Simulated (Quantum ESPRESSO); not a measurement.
# Rock-salt LiH along the cube axis: branch point in the gap, decay length and pinned contact barriers

Lithium exposed to hydrogen grows a skin of LiH, and whoever puts a metal on such a layer wants to know how far the metal's electrons reach into it and what barrier they meet. Both questions lead to the evanescent states in the gap. Here they are followed along [001] at zero parallel momentum, in rock-salt LiH with a = 4.0 Å: where does the decay constant peak, how fast do states decay there, and what would the barriers be if the Fermi level were pinned at that energy?

| quantity | symbol | value | unit | origin |
| --- | --- | --- | --- | --- |
| gap between the two band edges, from the levels of the ground-state run; both lie at this parallel wavevector | $E_g$ | 2.984 | eV | computed [1] |
| energy above the conduction edge of a propagating state of the lightest conduction band | $\delta_c$ | 0.2362 | eV | computed [2] |
| its wavevector along the normal, counted from the extremum at the zone centre | $k_c$ | 0.08845 | 1/Å | computed [2] |
| energy below the valence edge of a propagating state of the lightest valence band | $\delta_v$ | 0.2300 | eV | computed [2] |
| its wavevector along the normal, counted from the extremum at the zone centre | $k_v$ | 0.09951 | 1/Å | computed [2] |

[1] Computed: Quantum ESPRESSO 7.5, plane-wave DFT, PBE, PseudoDojo norm-conserving pseudopotentials.

[2] Computed: Quantum ESPRESSO 7.5, complex band structure by pwcond; plane-wave DFT, PBE, PseudoDojo norm-conserving pseudopotentials.

Constants: $\hbar^2/2m_0$ = 3.81 eV Å².

## A student's solution

*This is the student's text as handed in. It contains one mistake.*

I count E from the valence edge and use the two-mass law

$$\frac{1}{\kappa^2}=\frac{\hbar^2}{2m_0}\left[\frac{x}{E}+\frac{y}{E_g-E}\right],\qquad x=\frac{m_0}{m_v},\quad y=\frac{m_0}{m_c}.$$

Outside the gap $\kappa^2=-k^2$. The two propagating states give $1/(3.81\times0.08845^2)=33.55$ and $1/(3.81\times0.09951^2)=26.51$ (in 1/eV), so

$$33.55=\frac{y}{0.2362}-\frac{x}{3.220},\qquad 26.51=\frac{x}{0.2300}-\frac{y}{3.214}.$$

Solving the pair gives $x=6.700$ and $y=8.416$. At the maximum of κ,

$$E_B=\frac{2.984\sqrt{6.700}}{\sqrt{6.700}+\sqrt{8.416}}=1.41\ \text{eV},\qquad \kappa_{max}=\frac{\sqrt{2.984/3.81}}{\sqrt{6.700}+\sqrt{8.416}}=0.1612\ \text{Å}^{-1}.$$

The charge of the gap states therefore decays over $1/0.1612=6.20$ Å. The barrier for electrons is $2.984-1.41=1.57$ eV.

## Tutor's comments: amplitude and charge

The mistake is in the decay length. The wave function falls as $e^{-\kappa z}$, but the charge goes as its square, $e^{-2\kappa z}$. Putting the answer back would have shown it: over 6.20 Å the density falls by $e^2$, not by $e$. The charge length is $1/2\kappa_{max}$. The barrier does not depend on this step.

## Two bands joined through the gap

The law was quoted without its origin. LiH has its direct gap at the X point. With the repeat length a along the cube axis, the X point on this axis folds onto the zone centre, from which the wavevectors are counted. The valence edge, built mainly from hydrogen 1s, and the conduction edge have opposite parity there, so momentum along the axis couples them.

Let P be this coupling and $\beta=\hbar^2/2m_0$. The numbers $a_v$ and $a_c$ hold the free-electron term, which is 1 for each band, plus whatever more distant bands add. To second order in k for those distant bands,

$$(E-\beta a_vk^2)(E-E_g-\beta a_ck^2)=P^2k^2 .$$

Near each edge this gives a parabola, with

$$x=\frac{P^2}{\beta E_g}-a_v,\qquad y=\frac{P^2}{\beta E_g}+a_c .$$

The equation is analytic in k², so in the gap we set $k^2=-\kappa^2$. Dropping the term $\beta^2a_va_c\kappa^4$ leaves

$$E(E_g-E)=\beta\kappa^2\left[x(E_g-E)+yE\right],$$

which is the two-mass law. It describes one loop from the valence edge to the conduction edge. Setting $d\kappa/dE=0$ gives $x/E^2=y/(E_g-E)^2$, hence

$$E_B=E_g\frac{\sqrt x}{\sqrt x+\sqrt y},\qquad \kappa_{max}=\frac{\sqrt{E_g/\beta}}{\sqrt x+\sqrt y}.$$

States below $E_B$ have valence character and those above it conduction character. A metal's tails are therefore neutral when filled to $E_B$, which is why a contact may be pinned there.

## The working redone

Let $A_c$ and $A_v$ be the left sides of the student's pair, $1/(\beta k_c^2)$ and $1/(\beta k_v^2)$:

$$A_c=\frac{1}{3.81\times0.08845^2}=33.55\ \text{eV}^{-1},\qquad A_v=\frac{1}{3.81\times0.09951^2}=26.51\ \text{eV}^{-1}.$$

The determinant of the pair is

$$D=\frac{1}{0.2362\times0.2300}-\frac{1}{3.220\times3.214}=18.31\ \text{eV}^{-2},$$

and the inverse masses, which are pure numbers, follow:

$$x=\frac{1}{D}\left(\frac{A_v}{\delta_c}+\frac{A_c}{E_g+\delta_v}\right)=\frac{26.51/0.2362+33.55/3.214}{18.31}=6.700,$$

$$y=\frac{1}{D}\left(\frac{A_c}{\delta_v}+\frac{A_v}{E_g+\delta_c}\right)=\frac{33.55/0.2300+26.51/3.220}{18.31}=8.416.$$

In each bracket the second term is less than a tenth of the first. It corrects for the bands not being parabolic at the energies used.

With $\sqrt x=2.588$ and $\sqrt y=2.901$, whose sum is 5.489,

$$E_B=\frac{2.984\times2.588}{5.489}=1.41\ \text{eV},\qquad \kappa_{max}=\frac{0.8850}{5.489}=0.1612\ \text{Å}^{-1},$$

where $0.8850\ \text{Å}^{-1}=\sqrt{2.984/3.81}$. The decay length of the charge is

$$\lambda=\frac{1}{2\times0.1612}=3.10\ \text{Å}.$$

Pinned at the branch point, the contact has a barrier for electrons of

$$\Phi_{Bn}=2.984-1.41=1.57\ \text{eV},$$

and a barrier for holes equal to $E_B$, 1.41 eV.

The dropped term can now be sized. At the maximum $\beta\kappa^2$ is about 0.1 eV, and its square is about half a percent of $E(E_g-E)$. With $a_v$ and $a_c$ near 1, the neglect raises κ by only some 0.2 %.

## The loop from the full complex band structure

The same density-functional description (PBE) also gives the evanescent branch directly.

The computed evanescent branch about its maximum (computed: Quantum ESPRESSO 7.5, complex band structure by pwcond; plane-wave DFT, PBE, PseudoDojo norm-conserving pseudopotentials):

| E above the valence edge (eV) | κ (1/Å) |
| --- | --- |
| 1.1500 | 0.15800 |
| 1.3800 | 0.16100 |
| 1.6100 | 0.15900 |

The maximum is taken from the parabola through these three points. With spacing h = 0.23 eV and values $\kappa_-,\kappa_0,\kappa_+$, its vertex lies at

$$E_0+\frac h2\,\frac{\kappa_+-\kappa_-}{2\kappa_0-\kappa_+-\kappa_-},\qquad \kappa_0+\frac{(\kappa_+-\kappa_-)^2}{8(2\kappa_0-\kappa_+-\kappa_-)} .$$

| quantity | this estimate | held against | unit | estimate less reference |
| --- | --- | --- | --- | --- |
| branch point above the valence edge; reference: vertex of the parabola through the three tabulated points | 1.41 | 1.40 (a) | eV | +0.010 |
| largest decay constant; reference: height of that vertex | 0.1612 | 0.1610 (a) | 1/Å | +2.0×10⁻⁴ (+0.1 %) |

(a) Full calculation, as in [2].

Both results agree with the full calculation. The tabulated κ all end in two zeros and so appear to be rounded to 0.001 Å⁻¹. Half such a step in one outer point moves the vertex by about 0.01 eV, and half a step in the middle point changes the height by more than the difference found.

The agreement tests the interpolation across the gap, since the gap and the two propagating states come from the same level of theory. It is also a favourable case: LiH was kept because its real and evanescent branches join smoothly at the edges.

## What the agreement says about LiH

The loop behaves as if the two edge bands at X were coupled chiefly to each other. The derivation gives $y-x=a_c+a_v$, which is 2 if distant bands add nothing. The numbers give 8.416 − 6.700 = 1.716. In the full calculation the energy scales of the edges and of the propagating states match to within about 1 meV, too closely to matter here, so the shortfall of roughly 0.3 comes from distant bands. It is small beside x and y, which supports the two-band picture without proving it, because larger contributions from distant bands could partly cancel in the sum.

The picture also explains why the branch point lies below mid-gap: the free-electron term makes the conduction band lighter and the valence band heavier. Franz's one-mass law, with its maximum at mid-gap, would serve nearly as well for the height, but would put the branch point about 0.1 eV too high.

For a real contact the gap is the larger concern. PBE typically makes the gap of a wide-gap ionic crystal too small by roughly a third or more. A shortfall of one third already means a true gap half as large again as the computed one, and a greater shortfall means a still larger gap. At fixed masses $\kappa_{max}$ grows as $\sqrt{E_g}$; at fixed P it grows nearly as $E_g$, because near mid-gap the loop gives $\kappa\approx E_g/2P$. With a gap half as large again, the decay constant would be larger by about a fifth on the first scaling and by nearly a half on the second. Neither figure is an upper limit, because both grow with the gap. No measured gap of LiH is used here; whoever has one can divide it by 2.984 eV and take the square root of that ratio for fixed masses, or roughly the ratio itself for fixed P. On either scaling the charge would reach less far than 3.10 Å. Both barriers would rise roughly in proportion to the gap if the mass ratio stayed the same.

Pinning itself is doubtful here. It needs dense, far-reaching gap states, and a wide-gap ionic crystal is far from that limit, so the barrier should still depend on the metal. Nor is this branch point the neutrality level of a whole interface, which averages over all parallel wavevectors. The other two X points, for instance, project onto the corner of the surface zone and have loops of their own. The values of 1.57 eV for electrons and 1.41 eV for holes are thus the pinned limit of this one loop at the PBE gap, not a forecast for a particular metal on LiH.

Measured cost of this study's runs, whether or not they are used above (PBE, LiH, 4 atoms), all on 2 MPI ranks of Arm Neoverse V1, shared host:

| program | run | k-mesh | cutoff | wall time |
| --- | --- | --- | --- | --- |
| Quantum ESPRESSO's pw.x | SCF | 8×8×6 | 66 Ry | 4.6 s |
| Quantum ESPRESSO's pwcond.x | complex bands | – | – | 15 s |

Each time is that of one step. Some steps read the files of earlier runs, which need not all be listed here.
